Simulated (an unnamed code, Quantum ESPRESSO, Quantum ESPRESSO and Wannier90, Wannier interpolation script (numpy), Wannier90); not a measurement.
**free-standing triangular Ni monolayer, spacing 2.976 A: intrinsic Hall effects**

How large a transverse current does the Berry curvature of free-standing triangular Ni monolayer, spacing 2.976 A drive, and how does it follow the filling?

Method: PBE, plane waves, spinors with spin–orbit coupling; Wannier interpolation, in Quantum ESPRESSO and Wannier90.

## 1. The structure

The cell holds 1 atom: 1 Ni. Its edges and angles: a = 2.976 Å, b = 2.976 Å, c = 14.000 Å, α = 90.0°, β = 90.0°, γ = 120.0°. model lattice. Vacuum lies along c.

Coordinates:

```cif
data_structure
_symmetry_space_group_name_H-M 'P 1'
_symmetry_Int_Tables_number 1
_cell_length_a 2.9760
_cell_length_b 2.9760
_cell_length_c 14.0000
_cell_angle_alpha 90.000
_cell_angle_beta 90.000
_cell_angle_gamma 120.000
_cell_volume 107.38
loop_
_atom_site_label
_atom_site_type_symbol
_atom_site_fract_x
_atom_site_fract_y
_atom_site_fract_z
_atom_site_occupancy
Ni1 Ni 0.00000 0.00000 0.50000 1
```

 

## 2. The state with spin–orbit coupling

Without spin–orbit coupling the anomalous Hall conductivity of a collinear magnet vanishes, so the run uses two-component states. It also sets the energy scale for the windows of the Wannier step. With the coupling on, the direction of the moments lowers the symmetry and decides which components may be finite.

Starting order: parallel moments, majority spin along (0.00, 0.00, 1.00).

Contents of scf.in:

```
&control
  calculation = 'scf', prefix = 'w', outdir = './tmp', pseudo_dir = './pseudo'
/
&system
  ibrav = 0, nat = 1, ntyp = 1
  ecutwfc = 83
  occupations = 'smearing', smearing = 'fd', degauss = 0.003675
  nbnd = 29
  noncolin = .true., lspinorb = .true.
  starting_magnetization(1) = 0.083, angle1(1) = 0.0000, angle2(1) = 0.0000
/
&electrons
  conv_thr = 1e-09, mixing_beta = 0.4, mixing_mode = 'plain', electron_maxstep = 100
/
CELL_PARAMETERS angstrom
 2.97600000 0.00000000 0.00000000
 -1.48800000 2.57729200 0.00000000
 0.00000000 0.00000000 14.00000000
ATOMIC_SPECIES
 Ni 1.0 Ni.upf
ATOMIC_POSITIONS crystal
 Ni 0.00000000 0.00000000 0.50000000
K_POINTS automatic
 8 8 1 0 0 0
```

Launch:

```console
> OMP_NUM_THREADS=1 mpirun -n 2 pw.x -nk 2 -in scf.in > scf.out
```

The program printed:

```text
[excerpt: banner, timings and solver notes left out]
Program PWSCF v.7.5 starts
     bravais-lattice index     =            0
     lattice parameter (alat)  =       5.6238  a.u.
     unit-cell volume          =     724.6381 (a.u.)^3
     number of atoms/cell      =            1
     number of atomic types    =            1
     number of electrons       =        18.00
     number of Kohn-Sham states=           29
     kinetic-energy cutoff     =      83.0000  Ry
     charge density cutoff     =     332.0000  Ry
     scf convergence threshold =      1.0E-09
     mixing beta               =       0.4000
     number of iterations used =            8  plain     mixing
     Exchange-correlation= PBE
                           (   1   4   3   4   0   0   0)
     Noncollinear calculation with spin-orbit
     celldm(1)=   5.623825  celldm(2)=   0.000000  celldm(3)=   0.000000
     celldm(4)=   0.000000  celldm(5)=   0.000000  celldm(6)=   0.000000
     crystal axes: (cart. coord. in units of alat)
               a(1) = (   1.000000   0.000000   0.000000 )
               a(2) = (  -0.500000   0.866026   0.000000 )
               a(3) = (   0.000000   0.000000   4.704301 )
     reciprocal axes: (cart. coord. in units 2 pi/alat)
               b(1) = (  1.000000  0.577350 -0.000000 )
               b(2) = (  0.000000  1.154700  0.000000 )
               b(3) = (  0.000000 -0.000000  0.212571 )
     PseudoPot. # 1 for Ni read from file:
     ./pseudo/Ni.upf
     Pseudo is Norm-conserving + core correction, Zval = 18.0
     Generated using ONCVPSP code by D. R. Hamann
     atomic species   valence    mass     pseudopotential
     Ni               18.00     1.00000     Ni( 1.00)
     24 Sym. Ops., with inversion, found
   Cartesian axes
     site n.     atom                  positions (alat units)
         1        Ni     tau(   1) = (   0.0000000   0.0000000   2.3521505  )
     number of k points=    10  Fermi-Dirac smearing, width (Ry)=  0.0037
                       cart. coord. in units 2pi/alat
        k(    1) = (   0.0000000   0.0000000   0.0000000), wk =   0.0156250
        k(    2) = (   0.0000000   0.1443375   0.0000000), wk =   0.0937500
        k(    3) = (   0.0000000   0.2886751   0.0000000), wk =   0.0937500
        k(    4) = (   0.0000000   0.4330126   0.0000000), wk =   0.0937500
        k(    5) = (   0.0000000  -0.5773502   0.0000000), wk =   0.0468750
        k(    6) = (   0.1250000   0.2165063   0.0000000), wk =   0.0937500
        k(    7) = (   0.1250000   0.3608439   0.0000000), wk =   0.1875000
        k(    8) = (   0.1250000   0.5051814   0.0000000), wk =   0.1875000
[... cut ...]
          k = 0.1250 0.3608 0.0000 (  9250 PWs)   bands (ev):
  -105.3922-104.3572 -67.0633 -66.6349 -65.1575 -64.5644 -64.1780 -64.0207
    -4.5287  -4.0103  -3.9500  -3.9139  -3.6687  -3.5344  -3.0982  -3.0142
    -2.8986  -2.5402  -2.5153  -2.1021   1.9991   2.1243   4.4468   4.4600
     5.6918   5.7143   5.7185   5.8406   6.1188
          k = 0.1250 0.5052 0.0000 (  9272 PWs)   bands (ev):
  -105.3918-104.3569 -67.0656 -66.6359 -65.1607 -64.5660 -64.1781 -64.0242
    -4.5773  -4.0528  -3.6986  -3.6966  -3.5585  -3.5348  -3.1121  -2.5760
    -2.5324  -2.4415  -0.9082  -0.6441   2.2026   2.4621   4.0001   4.1238
     6.5648   6.5837   7.1724   7.2247   7.7974
          k = 0.2500 0.4330 0.0000 (  9260 PWs)   bands (ev):
  -105.3918-104.3568 -67.0656 -66.6359 -65.1607 -64.5659 -64.1780 -64.0242
    -4.2864  -3.9838  -3.9830  -3.6743  -3.6444  -3.2862  -3.0938  -3.0353
    -2.6671  -2.4568  -1.1424  -0.7493   3.7514   3.8770   4.4234   4.6295
     4.9847   5.1739   6.2267   6.2447   7.4294
          k = 0.2500 0.5774 0.0000 (  9244 PWs)   bands (ev):
  -105.3917-104.3567 -67.0665 -66.6362 -65.1619 -64.5665 -64.1781 -64.0255
    -4.2885  -3.9665  -3.8554  -3.7525  -3.6663  -3.3161  -3.0073  -2.8658
    -2.7625  -2.4392   1.2616   1.4491   1.5791   1.8843   4.3376   4.5306
     5.4527   5.6136   7.2005   7.2466   8.6285
     the Fermi energy is    -2.4591 ev
!    total energy              =    -335.35903979 Ry
     estimated scf accuracy    <          9.7E-10 Ry
     smearing contrib. (-TS)   =      -0.00423248 Ry
     internal energy E=F+TS    =    -335.35480731 Ry
     The total energy is F=E-TS. E is the sum of the following terms:
     one-electron contribution =    -752.68584782 Ry
     hartree contribution      =     374.98531567 Ry
     xc contribution           =     -42.63293002 Ry
     ewald contribution        =      84.97865487 Ry
     total magnetization       =     0.00     0.00     1.05 Bohr mag/cell
     absolute magnetization    =     1.09 Bohr mag/cell
     convergence has been achieved in  18 iterations
     XML data file, charge density, pseudopotentials, collected wavefunctions
     Called by init_run:
     Called by electrons:
     Called by c_bands:
     Called by *egterg:
     Called by h_psi:
                                        0.00s GPU  (     321 calls)
     General routines
     Parallel routines
=------------------------------------------------------------------------------=
   JOB DONE.
=------------------------------------------------------------------------------=
=------------------------------------------------------------------------------=
   JOB DONE.
=------------------------------------------------------------------------------=
```

The job ended after 87 s (2 MPI ranks of Arm Neoverse V1, shared host).

Read from the output:

```yaml
fermi_energy: -2.459 eV
magnetization: 0, 0, 1.05 μB
absolute_magnetization: 1.09 μB
```

Spin moment in the sphere by atom:

```
atom  x (μB)  y (μB)  z (μB)  size
 Ni1    0.00    0.00    1.06  1.06
```

The run ends ferromagnetic, in the typed pattern.

## 3. Reference path

A path that lies mostly off the mesh serves as the test of the interpolation.

Contents of bands.in:

```
&control
  calculation = 'bands', prefix = 'w', outdir = './tmp', pseudo_dir = './pseudo', verbosity = 'low'
/
&system
  ibrav = 0, nat = 1, ntyp = 1
  ecutwfc = 83
  occupations = 'smearing', smearing = 'fd', degauss = 0.003675
  nbnd = 29
  noncolin = .true., lspinorb = .true.
  starting_magnetization(1) = 0.083, angle1(1) = 0.0000, angle2(1) = 0.0000
/
&electrons
  conv_thr = 1e-09, mixing_beta = 0.4, mixing_mode = 'plain', electron_maxstep = 100, diago_full_acc = .true.
/
CELL_PARAMETERS angstrom
 2.97600000 0.00000000 0.00000000
 -1.48800000 2.57729200 0.00000000
 0.00000000 0.00000000 14.00000000
ATOMIC_SPECIES
 Ni 1.0 Ni.upf
ATOMIC_POSITIONS crystal
 Ni 0.00000000 0.00000000 0.50000000
K_POINTS crystal_b
4
 0.00000000 0.00000000 0.00000000 10
 0.49999997 0.00000004 0.00000000 10
 0.33333331 0.33333339 0.00000000 10
 0.00000000 0.00000000 0.00000000 10
```

Launch:

```console
> OMP_NUM_THREADS=1 mpirun -n 2 pw.x -nk 2 -in bands.in > bands.out
```

The program printed:

```text
[excerpt: banner, timings and solver notes left out]
[banner, memory and clock lines left out]
     bravais-lattice index     =            0
     lattice parameter (alat)  =       5.6238  a.u.
     unit-cell volume          =     724.6381 (a.u.)^3
     number of atoms/cell      =            1
     number of atomic types    =            1
     number of electrons       =        18.00
     number of Kohn-Sham states=           29
     kinetic-energy cutoff     =      83.0000  Ry
     charge density cutoff     =     332.0000  Ry
     Exchange-correlation= PBE
[...]
-2.8202  -2.8165  -2.4583  -2.3536  -0.7048  -0.6399   2.1088   2.1141
     3.2457   3.2755   3.6619   3.6890   6.7413
          k = 0.0000 0.0000 0.0000 (  9263 PWs)   bands (ev):
  -105.3926-104.3577 -67.0557 -66.6312 -65.1472 -64.5590 -64.1771 -64.0100
    -6.2665  -6.1352  -4.0977  -3.9327  -3.9096  -3.4767  -3.3805  -2.9809
    -2.8306  -2.8239  -2.4238  -2.3298  -0.8078  -0.7588   2.0356   2.0404
     3.1667   3.1972   3.5894   3.6172   6.6628
     XML data file, pseudopotentials, collected wavefunctions
                                        0.00s GPU  (    1056 calls)
                                        0.00s GPU  (    1056 calls)
```

Run time: 2 min. Hardware: 2 MPI ranks; 3.9 min of CPU time.

## 4. Non-self-consistent run

This interface needs every point of a uniform mesh, without symmetry, and many empty states for the outer window.

Contents of nscf.in:

```
&control
  calculation = 'nscf', prefix = 'w', outdir = './tmp', pseudo_dir = './pseudo', verbosity = 'low'
/
&system
  ibrav = 0, nat = 1, ntyp = 1
  ecutwfc = 83
  occupations = 'smearing', smearing = 'fd', degauss = 0.003675
  nbnd = 89
  noncolin = .true., lspinorb = .true.
  starting_magnetization(1) = 0.083, angle1(1) = 0.0000, angle2(1) = 0.0000
  nosym = .true., noinv = .true.
/
&electrons
  conv_thr = 1e-09, mixing_beta = 0.4, mixing_mode = 'plain', electron_maxstep = 100, diago_full_acc = .true.
/
CELL_PARAMETERS angstrom
 2.97600000 0.00000000 0.00000000
 -1.48800000 2.57729200 0.00000000
 0.00000000 0.00000000 14.00000000
ATOMIC_SPECIES
 Ni 1.0 Ni.upf
ATOMIC_POSITIONS crystal
 Ni 0.00000000 0.00000000 0.50000000
K_POINTS crystal
25
 0.0000000000 0.0000000000 0.0000000000 0.04000000
 0.0000000000 0.2000000000 0.0000000000 0.04000000
 0.0000000000 0.4000000000 0.0000000000 0.04000000
 ... (the rest of the uniform mesh)
```

Launch:

```console
> OMP_NUM_THREADS=1 mpirun -n 2 pw.x -nk 2 -in nscf.in > nscf.out
```

The program printed:

```text
[excerpt: banner, timings and solver notes left out]
[banner, memory and clock lines left out]
     bravais-lattice index     =            0
     lattice parameter (alat)  =       5.6238  a.u.
     unit-cell volume          =     724.6381 (a.u.)^3
     number of atoms/cell      =            1
     number of atomic types    =            1
     number of electrons       =        18.00
     number of Kohn-Sham states=           89
     kinetic-energy cutoff     =      83.0000  Ry
     charge density cutoff     =     332.0000  Ry
[...]
18.5662  18.5876  18.6632  18.6789  18.6842  18.7027  18.7142  18.7254
    19.6614  19.8009  21.2496  21.3531  21.5464  21.5473  22.1948  22.2139
    23.8035  23.8230  23.8588  23.8737  23.8885  23.8935  24.3203  24.3561
    24.5392  24.5690  25.0153  25.0913  27.2697  27.2887  27.3916  27.4104
    28.4991
     the Fermi energy is    -2.4467 ev
     (compare with:    -2.4591 eV, computed in scf)
     XML data file, pseudopotentials, collected wavefunctions
                                        0.00s GPU  (     681 calls)
                                        0.00s GPU  (     681 calls)
```

Elapsed: 6.5 min, on 2 MPI ranks; 13 min of CPU time.

## 5. Overlaps, projections and spin matrices

Overlaps between neighbouring points give spreads and the position operator; the spin matrices serve the spin current.

Contents of pw2wan.in:

```
&inputpp
  outdir = './tmp', prefix = 'w', seedname = 'w'
  write_mmn = .true., write_amn = .true., write_spn = .true., spn_formatted = .true.
/
```

Launch:

```console
> OMP_NUM_THREADS=1 mpirun -n 2 pw2wannier90.x -in pw2wan.in > pw2wannier90.out
```

The program printed:

```text
[excerpt: banner, timings and solver notes left out]
[banner, memory and clock lines left out]
     Reading nscf_save data
     ./tmp/w.save/
     IMPORTANT: XC functional enforced from input :
     Exchange-correlation= PBE
                           (   1   4   3   4   0   0   0)
     Any further DFT definition will be discarded
     Please, verify this is what you really want
     Reading collected, re-writing distributed wavefunctions
      Spin CASE ( non-collinear )
  Wannier mode is: standalone
  -----------------
  *** Reading nnkp
  -----------------
[...]
0.000000    0.000000    2.352151  1  1  1    1.000000
[... cut ...]
  *** Compute  A projections
  Number of local k points =       25
  AMN calculated
  ---------------
  *** Compute  M
  ---------------
  Number of local k points =       25
  MMN calculated
  ------------------
  *** Compute  Spin
  ------------------
  Number of local k points =       25
  SPIN calculated
  *** Orbital terms are not computed
  *** SHC terms are not computed
  ----------------
  *** Write bands
  ----------------
  *** Plot info is not printed
  *** Parity info is not printed
  ------------
  *** Stop pp
  ------------
     Internal routines:
     Internal routines:
```

Wall time 65 s (2 MPI ranks); 2.2 min of CPU time.

## 6. Wannier90

The subspace is chosen for smoothness across the zone with the frozen states kept; with no localisation steps the functions are the projections of the trial orbitals on that subspace.

Contents of w.win:

```
num_wann = 18
num_bands = 81
exclude_bands = 1-8
dis_win_max = 25.94
dis_froz_max = 0.54
dis_num_iter = 40
dis_conv_tol = 1e-7
dis_mix_ratio = 0.8
num_iter = 0
conv_tol = 1e-6
conv_window = 4
num_print_cycles = 50
guiding_centres = true
spinors = true
spn_formatted = true
write_u_matrices = true
begin projections
f=0.000000,0.000000,0.500000:s;p;d
end projections
begin unit_cell_cart
ang
 2.97600000 0.00000000 0.00000000
 -1.48800000 2.57729200 0.00000000
 0.00000000 0.00000000 14.00000000
end unit_cell_cart
begin atoms_frac
Ni 0.00000000 0.00000000 0.50000000
end atoms_frac
mp_grid = 5 5 1
begin kpoints
 0.0000000000 0.0000000000 0.0000000000
 0.0000000000 0.2000000000 0.0000000000
 0.0000000000 0.4000000000 0.0000000000
 ... (the rest of the uniform mesh)
end kpoints
```

Launch:

```console
> OMP_NUM_THREADS=1 mpirun -n 2 wannier90.x w > wannier90.out
```

The program printed:

```text
[excerpt: banners, tables of k-points and intermediate centres left out]
                                    SYSTEM
                                    ------
                              Lattice Vectors (Ang)
                    a_1     2.976000   0.000000   0.000000
                    a_2    -1.488000   2.577292   0.000000
                    a_3     0.000000   0.000000  14.000000
                   Unit Cell Volume:     107.38029  (Ang^3)
                        Reciprocal-Space Vectors (Ang^-1)
                    b_1     2.111285   1.218951  -0.000000
                    b_2     0.000000   2.437902   0.000000
                    b_3     0.000000  -0.000000   0.448799
 *----------------------------------------------------------------------------*
 |   Site       Fractional Coordinate          Cartesian Coordinate (Ang)     |
 +----------------------------------------------------------------------------+
 | ni   1   0.00000   0.00000   0.50000   |    0.00000   0.00000   7.00000    |
 *----------------------------------------------------------------------------*
                                ------------
                                K-POINT GRID
                                ------------
[... cut ...]
 Final State
  WF centre and spread    1  (  0.000000,  0.000000,  7.000000 )     1.94424288
  WF centre and spread    2  (  0.000000,  0.000000,  7.000000 )     1.96232461
  WF centre and spread    3  ( -0.000000, -0.000000,  7.000000 )     2.83500658
  WF centre and spread    4  ( -0.000000, -0.000000,  7.000000 )     2.87957534
  WF centre and spread    5  (  0.000000,  0.000000,  7.000000 )     2.04709440
  WF centre and spread    6  (  0.000000,  0.000000,  7.000000 )     2.07182357
  WF centre and spread    7  ( -0.000000,  0.000000,  7.000000 )     2.04709449
  WF centre and spread    8  ( -0.000000,  0.000000,  7.000000 )     2.07182367
  WF centre and spread    9  (  0.000000,  0.000000,  7.000000 )     0.47977174
  WF centre and spread   10  (  0.000000,  0.000000,  7.000000 )     0.51538151
  WF centre and spread   11  ( -0.000000, -0.000000,  7.000000 )     0.47723633
  WF centre and spread   12  ( -0.000000,  0.000000,  7.000000 )     0.50643052
  WF centre and spread   13  (  0.000000, -0.000000,  7.000000 )     0.47723637
  WF centre and spread   14  (  0.000000, -0.000000,  7.000000 )     0.50643059
  WF centre and spread   15  (  0.000000,  0.000000,  7.000000 )     0.49626164
  WF centre and spread   16  (  0.000000,  0.000000,  7.000000 )     0.51378954
  WF centre and spread   17  ( -0.000000,  0.000000,  7.000000 )     0.49626163
  WF centre and spread   18  ( -0.000000, -0.000000,  7.000000 )     0.51378954
  Sum of centres and spreads ( -0.000000,  0.000000,126.000000 )    22.84157493
         Spreads (Ang^2)       Omega I      =    13.775461284
        ================       Omega D      =     0.000012719
                               Omega OD     =     9.066100927
    Final Spread (Ang^2)       Omega Total  =    22.841574929
 Writing checkpoint file w.chk... done
 *---------------------------------------------------------------------------*
 |                               PLOTTING                                    |
 *---------------------------------------------------------------------------*
 *===========================================================================*
 *===========================================================================*
 All done: wannier90 exiting
```

Wannier90's subspace iteration was stopped at its cap, which is common practice; the check of the interpolation is the first test of the model.

This step gave:

| Quantity | Value |
| --- | --- |
| gauge-invariant spread | 13.78 Å² |
| diagonal spread | 1.27e-5 Å² |
| off-diagonal spread | 9.066 Å² |
| total spread | 22.84 Å² |

[end of part 1 of 3]

[Logs and program files are shortened in this print: banners, set-up blocks, solver, clock and traceback lines can be left out without a mark of their own.]

[Logs are printed without paths, hosts, clocks, repeated set-up lines and the standing remarks that a program may print on its own settings, such as how far it seeks lower states.]

[Hosts, paths, dates, database ids (printed as entryN), source tags and the programs' standing remarks are cut or masked in the printed files.]

[Where a cell is said to come from a database of computed structures, the database is the Materials Project.]

[Lattice constants of own cells that a recipe calls measured were typed without a cited source.]
